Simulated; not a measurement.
# Is VGeB in the AlB2 type a stable metal?

Question: is the lattice of VGeB in the AlB2 type stable, and if so, what are its coupling constant and resistivity?

Main program and level: unnamed code; DFT PBEsol, scalar-relativistic, plane waves, PAW; PAW set soft_1.

The structure was built from a prototype and need not be the compound's stable phase.

## 1. The starting structure

The structure is hexagonal, space group P-6m2 (No. 187). Conventional cell: a = 3.627 Å, b = 3.627 Å, c = 3.808 Å, α = 90.00°, β = 90.00°, γ = 120.00°. V has 6 B at 2.83 Å and 6 Ge at 2.83 Å nearest. Nearest to B lie 3 Ge at 2.09 Å and 6 V at 2.83 Å. Nearest to Ge lie 3 B at 2.09 Å and 6 V at 2.83 Å. Farther neighbours are not listed.

## 2. Rough relaxation

Large forces or a large pressure at the start call for a first relaxation with loose thresholds.

File input.yaml:

```yaml
crystal:
  lattice:
    - [3.62657, 0.0, 0.0]
    - [-1.81328, 3.1407, 0.0]
    - [0.0, 0.0, 3.8079]
  atoms:
    - { symbol: V, position: [0.0, 0.0, 0.0] }
    - { symbol: B, position: [0.33333333, 0.66666667, 0.5] }
    - { symbol: Ge, position: [0.66666667, 0.33333333, 0.5] }
kpoints:
  mp_grid: { grid: [6, 6, 6] }
hamiltonian:
  xc: pbesol
  pseudopotentials: { kind: paw, paw: { folder: soft_1 }, xc_functional: pbe }
scf:
  occupations: { method: gaussian, width: 0.1 }
output:
  forces: true
  stress: true
  eigenvalues: true
relax:
  adjacent_minimum: "off"
  f_tol: 0.05
  max_steps: 80
  cell: { stress_tol: 0.5 }
```

Run with:

```console
dft run input.yaml --threads 4 --pin off --max-ram 12288MiB --backend cpu --events-out ev --progress --plain --runs-dir out
```

Numbers of over 12 decimals in the logs are rounded to 6 here.

What it wrote:

```text
The last accepted step is kept in <dir> (removed where the run ends without a failure and the disk answers)
Engine: dft, aarch64-unknown-linux-gnu
Pseudopotentials: kind: paw
Pseudopotential: V, paw, valence charge 13, recommended cutoff 420 eV (normal), soft_1/V.paw
Pseudopotential: B, paw, valence charge 3, recommended cutoff 420 eV (normal), soft_1/B.paw
Pseudopotential: Ge, paw, valence charge 14, recommended cutoff 420 eV (normal), soft_1/Ge.paw
Functional definition: PBEsol
  exchange = pbesol_x
  correlation = pbesol_c
Crystal: 3 atoms, lattice volume = 43.372 Å³
Basis set: ecut = 420 eV, 841 PW (Γ), exchange–correlation on 50×50×54 points (8 copies of the dense FFT grid, shifted against one another)
Bands: 19, of which v1, the nominal top of the filled ones, is band 15 counted from 1 (14 counted from 0)
Symmetry: 12 space group operations
Space group: P-6m2 (ITA 187), of the structure as read, at distance tolerance 3.5e-5 Å
k-points: 28 of 216 (time reversal used)
Non-local potential: V, projectors of the file, l = 0: 3, l = 1: 2, l = 2: 3, l = 3: 1
Non-local potential: B, projectors of the file, l = 0: 2, l = 1: 2, l = 2: 1
Non-local potential: Ge, projectors of the file, l = 0: 2, l = 1: 2, l = 2: 3, l = 3: 1
PAW form: soft (Blöchl's): semilocal exchange-correlation on the pseudo side does not see the compensation charge
PAW frozen core: V, regenerated for the run's functional, and the local potential with it (the file was generated under x = pbe(κ = 0.804, μ = 0.219515), c = pbe(β = 0.066725))
PAW frozen core: B, regenerated for the run's functional, and the local potential with it (the file was generated under x = pbe(κ = 0.804, μ = 0.219515), c = pbe(β = 0.066725))
PAW frozen core: Ge, regenerated for the run's functional, and the local potential with it (the file was generated under x = pbe(κ = 0.804, μ = 0.219515), c = pbe(β = 0.066725))
PAW one-centre angular grid: V, 590 points (default); XC on 64 Gauss nodes
PAW one-centre angular grid: B, 110 points (default); XC on 64 Gauss nodes
PAW one-centre angular grid: Ge, 590 points (default); XC on 64 Gauss nodes
Initial density: superposition of atomic densities (chi_scale 0.1, normalization cell, long waves kept (reshape's long-wave potential 0.00 eV rms))
Initial wavefunctions: pseudopotential atomic-orbital guess
Functional: x = pbesol(κ = 0.804, μ = 0.123457), c = pbesol(β = 0.046)
SCF iter   1: F=—  HF=-7289.783356 eV  |F-HF|=—  |Δ(HF+E_count)|=         —  Δρ=4.66e-2  dr2=1.11e0  ethr=3.10e-3  ⟨swp⟩=4.0  Hψ=2069  notcnv=0
preconditioner: auto → none  [metal: Δε(μ)=0.026 eV  Ē_g=13.792 eV  σ=0.100 eV  W_gap=0.14  n_scr=8 (ndim 8)  ℏωp=26.4 eV  f_vac=0.000  D(μ)=4.70/eV (n_scr^D=70)  sad-step TF]
SCF iter   2: F=—  HF=-7289.597942 eV  |F-HF|=—  |Δ(HF+E_count)|=   1.85e-1  Δρ=2.74e-2  dr2=3.63e-1  ethr=3.10e-3  ⟨swp⟩=2.6  Hψ=978  notcnv=0
SCF iter   3: F=—  HF=-7289.524151 eV  |F-HF|=—  |Δ(HF+E_count)|=   7.38e-2  Δρ=6.41e-3  dr2=1.21e-2  ethr=1.21e-3  ⟨swp⟩=2.0  Hψ=952  notcnv=0
SCF iter   4: F=—  HF=-7289.512415 eV  |F-HF|=—  |Δ(HF+E_count)|=   1.17e-2  Δρ=1.29e-3  dr2=4.26e-4  ethr=4.04e-5  ⟨swp⟩=2.0  Hψ=992  notcnv=0
SCF iter   5: F=—  HF=-7289.512725 eV  |F-HF|=—  |Δ(HF+E_count)|=   3.10e-4  Δρ=9.06e-4  dr2=1.90e-4  ethr=1.42e-6  ⟨swp⟩=2.0  Hψ=926  notcnv=0
SCF iter   6: F=—  HF=-7289.512747 eV  |F-HF|=—  |Δ(HF+E_count)|=   2.22e-5  Δρ=3.76e-4  dr2=3.26e-5  ethr=6.34e-7  ⟨swp⟩=2.3  Hψ=803  notcnv=0
SCF iter   7: F=—  HF=-7289.512762 eV  |F-HF|=—  |Δ(HF+E_count)|=   1.50e-5  Δρ=4.79e-5  dr2=4.05e-7  ethr=1.09e-7  ⟨swp⟩=2.8  Hψ=946  notcnv=0
SCF iter   8: F=-7289.512762 eV  HF=-7289.512762 eV  |F-HF|=2.09e-8  |Δ(HF+E_count)|=   2.12e-7  Δρ=6.10e-6  dr2=1.53e-8  ethr=3.33e-10  ⟨swp⟩=4.9  Hψ=2057  notcnv=0
SCF 1 converged in 8 iterations: F = -7289.512762 eV  dr2 = 1.53e-8
  greatest PAW one-centre occupation: 0.999 electrons in one spin orbital (limit 2), on the V atom at site 0 (counted from 0), in its partial waves of l = 0
relax step   1: F+E_penalty+E_count = -7289.51276183 eV  Δ(F+E_penalty+E_count) = +0.000e0 eV  max|allowed force component| = 1.480e-16 eV/Å  Δτ_max = 0.0000 Å  P = -22.756 GPa  Ω = 43.372 Å³  (8 SCF iters, dr2 threshold 1.00e-7 eV, accepted)
Crystal: 3 atoms, lattice volume = 39.104 Å³
Basis set: ecut = 420 eV, 763 PW (Γ), exchange–correlation on 50×50×54 points (8 copies of the dense FFT grid, shifted against one another)
Initial density: handed on by an earlier stage of this run
Initial wavefunctions: those handed on with the density
iter 1 solved again at ethr=9.70e-5 eV; its pass at ethr=3.10e-3 eV (dr2=2.91e-2 eV) is discarded
SCF iter   1: F=—  HF=-7290.051015 eV  |F-HF|=—  |Δ(HF+E_count)|=         —  Δρ=7.28e-3  dr2=2.98e-2  ethr=9.70e-5  ⟨swp⟩=1.0  Hψ=2970  notcnv=0
preconditioner: auto → none  [metal: Δε(μ)=0.030 eV  Ē_g=15.433 eV  σ=0.100 eV  W_gap=0.17  n_scr=8 (ndim 8)  ℏωp=27.9 eV  f_vac=0.000  D(μ)=3.73/eV (n_scr^D=58)]
SCF iter   2: F=—  HF=-7290.043314 eV  |F-HF|=—  |Δ(HF+E_count)|=   7.70e-3  Δρ=2.09e-3  dr2=1.23e-3  ethr=9.70e-5  ⟨swp⟩=2.0  Hψ=760  notcnv=0
SCF iter   3: F=—  HF=-7290.043208 eV  |F-HF|=—  |Δ(HF+E_count)|=   1.06e-4  Δρ=6.40e-4  dr2=8.55e-5  ethr=4.10e-6  ⟨swp⟩=2.0  Hψ=812  notcnv=0
SCF iter   4: F=—  HF=-7290.043244 eV  |F-HF|=—  |Δ(HF+E_count)|=   3.57e-5  Δρ=2.29e-4  dr2=7.76e-6  ethr=2.85e-7  ⟨swp⟩=2.0  Hψ=811  notcnv=0
SCF iter   5: F=—  HF=-7290.043252 eV  |F-HF|=—  |Δ(HF+E_count)|=   7.38e-6  Δρ=3.80e-5  dr2=2.32e-7  ethr=2.59e-8  ⟨swp⟩=2.1  Hψ=787  notcnv=0
SCF iter   6: F=-7290.043251 eV  HF=-7290.043251 eV  |F-HF|=2.44e-8  |Δ(HF+E_count)|=   6.11e-8  Δρ=1.26e-5  dr2=3.35e-8  ethr=7.74e-10  ⟨swp⟩=5.0  Hψ=2073  notcnv=0
SCF 2 converged in 6 iterations: F = -7290.043251 eV  dr2 = 3.35e-8
relax step   2: F+E_penalty+E_count = -7290.04325146 eV  Δ(F+E_penalty+E_count) = -5.305e-1 eV  max|allowed force component| = 1.742e-16 eV/Å  Δτ_max = 0.0000 Å  P = -14.650 GPa  Ω = 39.104 Å³  energy of the carried Pulay correction = +2.365e-3 eV  (6 SCF iters, dr2 threshold 3.00e-7 eV, accepted)
Crystal: 3 atoms, lattice volume = 35.816 Å³
Basis set: ecut = 420 eV, 677 PW (Γ), exchange–correlation on 50×50×54 points (8 copies of the dense FFT grid, shifted against one another)
iter 1 solved again at ethr=4.88e-5 eV; its pass at ethr=3.10e-3 eV (dr2=1.46e-2 eV) is discarded
SCF iter   1: F=—  HF=-7290.297695 eV  |F-HF|=—  |Δ(HF+E_count)|=         —  Δρ=5.63e-3  dr2=1.50e-2  ethr=4.88e-5  ⟨swp⟩=1.1  Hψ=2979  notcnv=0
preconditioner: auto → none  [metal: Δε(μ)=0.052 eV  Ē_g=15.747 eV  σ=0.100 eV  W_gap=0.29  n_scr=8 (ndim 8)  ℏωp=29.1 eV  f_vac=0.000  D(μ)=3.17/eV (n_scr^D=28)]
SCF iter   2: F=—  HF=-7290.292988 eV  |F-HF|=—  |Δ(HF+E_count)|=   4.71e-3  Δρ=1.71e-3  dr2=4.69e-4  ethr=4.88e-5  ⟨swp⟩=2.0  Hψ=751  notcnv=0
SCF iter   3: F=—  HF=-7290.292958 eV  |F-HF|=—  |Δ(HF+E_count)|=   3.03e-5  Δρ=6.01e-4  dr2=6.99e-5  ethr=1.56e-6  ⟨swp⟩=2.1  Hψ=849  notcnv=0
SCF iter   4: F=—  HF=-7290.292996 eV  |F-HF|=—  |Δ(HF+E_count)|=   3.80e-5  Δρ=1.95e-4  dr2=4.88e-6  ethr=2.33e-7  ⟨swp⟩=2.1  Hψ=831  notcnv=0
SCF iter   5: F=—  HF=-7290.293002 eV  |F-HF|=—  |Δ(HF+E_count)|=   6.12e-6  Δρ=3.38e-5  dr2=1.76e-7  ethr=1.63e-8  ⟨swp⟩=2.0  Hψ=835  notcnv=0
SCF iter   6: F=-7290.293002 eV  HF=-7290.293002 eV  |F-HF|=1.59e-8  |Δ(HF+E_count)|=   1.56e-7  Δρ=1.11e-5  dr2=2.43e-8  ethr=5.86e-10  ⟨swp⟩=5.0  Hψ=2142  notcnv=0
SCF 3 converged in 6 iterations: F = -7290.293002 eV  dr2 = 2.43e-8
relax step   3: F+E_penalty+E_count = -7290.29300159 eV  Δ(F+E_penalty+E_count) = -2.498e-1 eV  max|allowed force component| = 3.331e-16 eV/Å  Δτ_max = 0.0000 Å  P = -4.484 GPa  Ω = 35.816 Å³  energy of the carried Pulay correction = +4.340e-3 eV  (6 SCF iters, dr2 threshold 3.00e-7 eV, accepted)
[...]
relax step   4: F+E_penalty+E_count = -7290.36607986 eV  Δ(F+E_penalty+E_count) = -7.308e-2 eV  max|allowed force component| = 2.606e-16 eV/Å  Δτ_max = 0.0000 Å  P = +1.480 GPa  Ω = 34.055 Å³  energy of the carried Pulay correction = +5.405e-3 eV  (6 SCF iters, dr2 threshold 3.00e-7 eV, accepted)
[...]
relax step   5: F+E_penalty+E_count = -7290.37033778 eV  Δ(F+E_penalty+E_count) = -4.258e-3 eV  max|allowed force component| = 2.020e-16 eV/Å  Δτ_max = 0.0000 Å  P = +0.500 GPa  Ω = 34.100 Å³  energy of the carried Pulay correction = +5.346e-3 eV  (6 SCF iters, dr2 threshold 3.00e-7 eV, accepted)
[...]
relax step   6: F+E_penalty+E_count = -7290.37041519 eV  Δ(F+E_penalty+E_count) = -7.741e-5 eV  max|allowed force component| = 1.141e-16 eV/Å  Δτ_max = 0.0000 Å  P = -0.023 GPa  Ω = 34.197 Å³  energy of the carried Pulay correction = +5.281e-3 eV  (6 SCF iters, dr2 threshold 3.00e-7 eV, accepted)
Basis set: ecut = 420 eV, 653 PW (Γ), exchange–correlation on 48×48×48 points (8 copies of the dense FFT grid, shifted against one another)
Initial wavefunctions: pseudopotential atomic-orbital guess (no wavefunctions were taken with the density)
iter 1 solved again at ethr=3.22e-8 eV; its pass at ethr=3.10e-3 eV (dr2=9.65e-6 eV) is discarded
SCF iter   1: F=—  HF=-7290.366606 eV  |F-HF|=—  |Δ(HF+E_count)|=         —  Δρ=2.94e-4  dr2=3.39e-6  ethr=3.22e-8  ⟨swp⟩=3.0  Hψ=3521  notcnv=0
preconditioner: auto → none  [metal: Δε(μ)=0.024 eV  Ē_g=16.097 eV  σ=0.100 eV  W_gap=0.13  n_scr=8 (ndim 8)  ℏωp=29.8 eV  f_vac=0.000  D(μ)=3.50/eV (n_scr^D=46)]
SCF iter   2: F=—  HF=-7290.366600 eV  |F-HF|=—  |Δ(HF+E_count)|=   6.05e-6  Δρ=1.57e-4  dr2=1.35e-6  ethr=1.13e-8  ⟨swp⟩=2.0  Hψ=925  notcnv=0
SCF iter   3: F=—  HF=-7290.366600 eV  |F-HF|=—  |Δ(HF+E_count)|=   2.89e-7  Δρ=2.55e-5  dr2=9.83e-8  ethr=4.52e-9  ⟨swp⟩=2.0  Hψ=855  notcnv=0
SCF iter   4: F=—  HF=-7290.366600 eV  |F-HF|=—  |Δ(HF+E_count)|=   7.80e-8  Δρ=4.92e-6  dr2=5.24e-9  ethr=3.28e-10  ⟨swp⟩=2.0  Hψ=845  notcnv=0
iter 5 did not close the SCF: its close was put off for the readings that it lacked (scf_convergence_deferred on its scf_iter line)
SCF iter   5: F=-7290.366600 eV  HF=-7290.366600 eV  |F-HF|=1.96e-10  |Δ(HF+E_count)|=  1.63e-10  Δρ=1.97e-6  dr2=4.95e-10  ethr=1.75e-11  ⟨swp⟩=2.1  Hψ=837  notcnv=0
SCF iter   6: F=-7290.366600 eV  HF=-7290.366600 eV  |F-HF|=3.37e-11  |Δ(HF+E_count)|=  2.91e-10  Δρ=4.53e-7  dr2=4.42e-11  ethr=1.65e-12  ⟨swp⟩=1.0  Hψ=1615  notcnv=0
SCF 7 converged in 6 iterations: F = -7290.366600 eV  dr2 = 4.42e-11
relax step   7: F+E_penalty+E_count = -7290.36660033 eV  Δ(F+E_penalty+E_count) = +3.815e-3 eV  max|allowed force component| = 1.141e-16 eV/Å  Δτ_max = 0.0000 Å  P = -0.061 GPa  Ω = 34.197 Å³  stress off target by 6.64e-2 GPa  SCF on the basis re-selected at this cell (its energy is not comparable with the rows above)  (6 SCF iters)
basis re-selected at this cell: Δ(F+E_penalty+E_count) = +3.815e-3 eV, ΔP = -0.038 GPa vs the last step (what re-selecting the basis moved, of the pressure what is left beyond the Pulay correction that the steps carried, after the strain that the cell walked since its last selection, with what the two solves' SCF thresholds leave and, on support functions, any second-order correction that the steps lacked; it is no measure of the basis error at this ecutwfc). The dense FFT grid was sized anew with the basis: this SCF ran on 24×24×24 points, the steps before it on 25×25×27, so part of this shift can come from that change (see relax.cell in the input reference). [rest of the remark cut]
SCF converged after 6 iterations
Free energy (F): -7290.366600 eV
Harris-Foulkes:  -7290.366600 eV  (|F-HF|=3.37e-11)
Internal energy: -7290.349111 eV  (E = F + TS)
E sigma→0 (E₀):  -7290.357856 eV
Entropy (-TS):   -0.017489 eV (-5.830 meV/atom)
Fermi energy:    16.159665 eV
--- Per-component energies (eV) ---
  E_band       = -197.721090
  E_kinetic    = 442.188658
  E_local      = -2903.083167  (includes V_loc(G=0)·N_el)
  E_nonlocal   = 317.121953
  E_hartree    = 1356.211336
  E_xc         = -219.100763
  E_vxc        = -250.463208  (∫ρ·V_xc dr)
  E_paw        = -3152.092935  (= ΣΔE_a)
  E_vpaw       = -515.909027  (= ΣTr[D̂ρ^β])
  E_aug_tail   = 0.001062  (compensation charges beyond the density's cutoff)
  E_ewald      = -3132.677583
  E_core_change = 1.082328  (= ΣΔE_core)
  E_smearing   = -0.017489  (= −TS)
  E_closure    = -0.000000  (closes the sum)
  Σ components = -7290.366600   (vs F -7290.366600, Δ=0.00e0)
--- Forces (eV/Å), atoms counted from 1 ---
  atom   1  V     -0.00000000     0.00000000     0.00000000
  atom   2  B      0.00000000     0.00000000    -0.00000000
  atom   3  Ge     0.00000000    -0.00000000     0.00000000
  max |Σ_I F_I| component: 7.40e-17 eV/Å
--- Stress (GPa, compression-positive) ---
       -0.057857       0.000000       0.000000
        0.000000      -0.057857       0.000000
        0.000000       0.000000      -0.066383
  P = ⅓ Tr σ = -0.0607 GPa (-0.607 kbar)
--- Band table (eV; the first three rows and the last of 28) ---
  k-point 0: bands = [... 11 lower, 11.9466, 13.5442, 14.0961, 16.1384, 16.1384, 17.1314, 17.6261, 17.6261]
  k-point 1: bands = [... 11 lower, 12.2587, 12.2587, 15.2081, 15.2548, 15.2548, 17.4076, 17.5646, 17.5646]
  k-point 2: bands = [... 11 lower, 13.1324, 13.1324, 14.3398, 14.3398, 16.3425, 16.3425, 16.3459, 18.2217]
  k-point 27: bands = [... 11 lower, 9.5396, 11.2358, 11.8996, 16.6778, 17.3879, 17.4729, 17.5790, 17.7716]
--- Relaxed structure (6 steps of the walk, 6 accepted, 1 SCFs on fresh bases) ---
  F+E_penalty+E_count = -7290.36660033 eV   max|allowed force component| = 1.141e-16 eV/Å   (the final SCF, on the basis selected at the relaxed cell)
  cell:  # Å, volume = 34.1969 Å³
    - [3.503270, -2.7886054308175806e-6, -1.2687160552165373e-17]
    - [-1.751633, 3.033922, 6.343571530102275e-18]
    - [-1.3321527535771624e-17, 0, 3.217426]
  atoms:
    - { symbol: V, position: [0, 0, 0] }
    - { symbol: B, position: [0.333333, 0.666667, 0.500000] }
    - { symbol: Ge, position: [0.666667, 0.333333, 0.500000] }
```

Run time: 6.5 s. Hardware: 4 threads of Arm Neoverse V1, shared host; peak memory 0.36 GiB; 22 s of CPU time.

This run has no spin polarisation, although V can carry a moment.

Relaxation path:

```tsv
step	energy less that of the first step (eV)	largest force component (eV/Å)	pressure (GPa)	volume (Å³)
1	0.0000	0.0000	-22.76	43.37
2	-0.5305	0.0000	-14.65	39.10
3	-0.7802	0.0000	-4.48	35.82
4	-0.8533	0.0000	1.48	34.06
5	-0.8576	0.0000	0.50	34.10
6	-0.8577	0.0000	-0.02	34.20
7*	-0.8538	0.0000	-0.06	34.20
```

Relaxation steps marked * repeat the geometry before them on a plane-wave basis chosen anew for their cell, so energy and pressure can jump there.

Forces are held to the 12 operations that the run works with; a distortion that breaks them can't arise in this run.

```tsv
cell as run	before	after	change
a (Å)	3.627	3.503	-3.4 %
b (Å)	3.627	3.503	-3.4 %
c (Å)	3.808	3.217	-15.5 %
volume (Å³/atom)	14.46	11.40	-21.2 %
```

Final coordinates:

```xyz
3
Lattice="3.5033 0.0000 0.0000 -1.7516 3.0339 0.0000 0.0000 0.0000 3.2174" Properties=species:S:1:pos:R:3 pbc="T T T"
V     0.0000    0.0000    0.0000
B     0.0000    2.0226    1.6087
Ge    1.7516    1.0113    1.6087
```

This step gave:

| Property | Result |
| --- | --- |
| pressure | -0.06070 GPa |
| volume per atom | 11.40 Å³/atom |
| metallic on mesh | yes |
| gap on the k-mesh | 0 eV |

The largest force is now zero by symmetry and the largest stress component 0.066 GPa.

## 3. Relaxing cell and atoms

Lattice constant and positions set the bands and the force constants, so the cell is relaxed first.

input.yaml, the sections that differ from step 2:

```yaml
crystal:
  lattice:
    - [3.5032702058, -2.7886e-06, 0.0]
    - [-1.7516326879, 3.0339223888, 0.0]
    - [0.0, 0.0, 3.2174258936]
  atoms:
    - { symbol: V, position: [0.0, 0.0, 0.0] }
    - { symbol: B, position: [0.3333333333, 0.6666666667, 0.5] }
    - { symbol: Ge, position: [0.6666666667, 0.3333333333, 0.5] }
kpoints:
  mp_grid: { grid: [9, 9, 10] }
relax:
  adjacent_minimum: "off"
  f_tol: 0.005
  max_steps: 80
  cell: { stress_tol: 0.05 }
# hamiltonian, scf, output: as in step 2
```

What it wrote:

```text
[the first part of the log is left out]
  E_paw        = -3152.136498  (= ΣΔE_a)
  E_vpaw       = -515.989205  (= ΣTr[D̂ρ^β])
  E_aug_tail   = 0.001054  (compensation charges beyond the density's cutoff)
  E_ewald      = -3133.660642
  E_core_change = 1.082328  (= ΣΔE_core)
  E_smearing   = -0.013570  (= −TS)
  E_closure    = 0.000000  (closes the sum)
  Σ components = -7290.378385   (vs F -7290.378385, Δ=0.00e0)
[...]
--- Stress (GPa, compression-positive) ---
       -0.001014       0.000000       0.000000
        0.000000      -0.001014       0.000000
        0.000000       0.000000       0.001434
  P = ⅓ Tr σ = -0.0002 GPa (-0.002 kbar)
--- Band table (eV; the first three rows and the last of 72) ---
[...]
--- Relaxed structure (3 steps of the walk, 3 accepted, 1 SCFs on fresh bases) ---
[...]
cell:  # Å, volume = 34.1653 Å³
    - [3.499985, -2.7859858036805808e-6, 0.0]
    - [-1.749990, 3.031077, 0.0]
    - [0.0, 0.0, 3.220488]
  atoms:
    - { symbol: V, position: [0, 0, 0.0] }
    - { symbol: B, position: [0.333333, 0.666667, 0.500000] }
    - { symbol: Ge, position: [0.666667, 0.333333, 0.500000] }
```

Wall time 6.8 s (4 threads); peak memory 0.41 GiB.

Little changed from the start: no atom moved by 0.005 Å and no cell edge by 0.1 %.

This step gave:

```
pressure        : -1.98e-4 GPa
volume per atom : 11.39 Å³/atom
```

The largest force is now zero by symmetry and the largest stress component 0.0014 GPa.

## 4. Tight relaxation

No force is left; the cell is relaxed once more with another smearing and tight thresholds.

input.yaml, the sections that differ from step 3:

```yaml
crystal:
  lattice:
    - [3.4999849061, -2.786e-06, 0.0]
    - [-1.7499900403, 3.0310772345, 0.0]
    - [0.0, 0.0, 3.2204879069]
  atoms:
    - { symbol: V, position: [0.0, 0.0, 0.0] }
    - { symbol: B, position: [0.3333333333, 0.6666666667, 0.5] }
    - { symbol: Ge, position: [0.6666666667, 0.3333333333, 0.5] }
kpoints:
  mp_grid: { grid: [9, 9, 8] }
scf:
  occupations: { method: methfessel_paxton, width: 0.2 }
relax:
  adjacent_minimum: "off"
  f_tol: 0.001
  max_steps: 60
  cell: { stress_tol: 0.01 }
# hamiltonian, output: as in step 3
```

What it wrote:

```text
[the first part of the log is left out]
  E_paw        = -3152.124014  (= ΣΔE_a)
  E_vpaw       = -515.969194  (= ΣTr[D̂ρ^β])
  E_aug_tail   = 0.001016  (compensation charges beyond the density's cutoff)
  E_ewald      = -3133.192068
  E_core_change = 1.082328  (= ΣΔE_core)
  E_smearing   = 0.003082  (= −TS)
  E_closure    = 0.000000  (closes the sum)
  Σ components = -7290.367103   (vs F -7290.367103, Δ=0.00e0)
[...]
--- Stress (GPa, compression-positive) ---
        0.005520      -0.000000       0.000000
       -0.000000       0.005520      -0.000000
        0.000000      -0.000000       0.002106
  P = ⅓ Tr σ = 0.0044 GPa (0.044 kbar)
--- Band table (eV; the first three rows and the last of 60) ---
[...]
--- Relaxed structure (3 steps of the walk, 3 accepted, 1 SCFs on fresh bases) ---
[...]
cell:  # Å, volume = 34.1816 Å³
    - [3.496472, -2.7832053643116445e-6, 0.0]
    - [-1.748233, 3.028035, 0.0]
    - [0.0, 0.0, 3.228503]
  atoms:
    - { symbol: V, position: [0, 0, 0.0] }
    - { symbol: B, position: [0.333333, 0.666667, 0.500000] }
    - { symbol: Ge, position: [0.666667, 0.333333, 0.500000] }
```

Wall time 5.5 s (4 threads); peak memory 0.4 GiB.

Step by step:

```tsv
step	energy less that of the first step (eV)	largest force component (eV/Å)	pressure (GPa)	volume (Å³)
1	0.0000	0.0000	-0.07	34.17
2	-0.0001	0.0000	-0.09	34.19
3	-0.0001	0.0000	0.00	34.18
4	-0.0001	0.0000	0.00	34.18
```

The log counts 1 steps on a newly chosen plane-wave basis, not all of them marked here; energy and pressure can jump at such steps.

```tsv
conventional cell, symmetrised	before	after	change
a (Å)	3.500	3.496	-0.1 %
b (Å)	3.500	3.496	-0.1 %
c (Å)	3.220	3.229	+0.2 %
volume (Å³/atom)	11.39	11.39	+0.0 %
```

Final coordinates:

```xyz
3
Lattice="3.4965 0.0000 0.0000 -1.7482 3.0280 0.0000 0.0000 0.0000 3.2285" Properties=species:S:1:pos:R:3 pbc="T T T"
V     0.0000    0.0000    0.0000
B     0.0000    2.0187    1.6143
Ge    1.7482    1.0093    1.6143
```

Numbers from this step:

* pressure: 0.004382 GPa

The largest force is now zero by symmetry and the largest stress component 0.0055 GPa, small enough for phonons.

[end of part 1 of 3]

[Logs are printed without paths, hosts, clocks, repeated set-up lines and the standing remarks that a program may print on its own settings, such as how far it seeks lower states.]

[Hosts, paths, dates, database ids (printed as entryN), source tags and the programs' standing remarks are cut or masked in the printed files.]
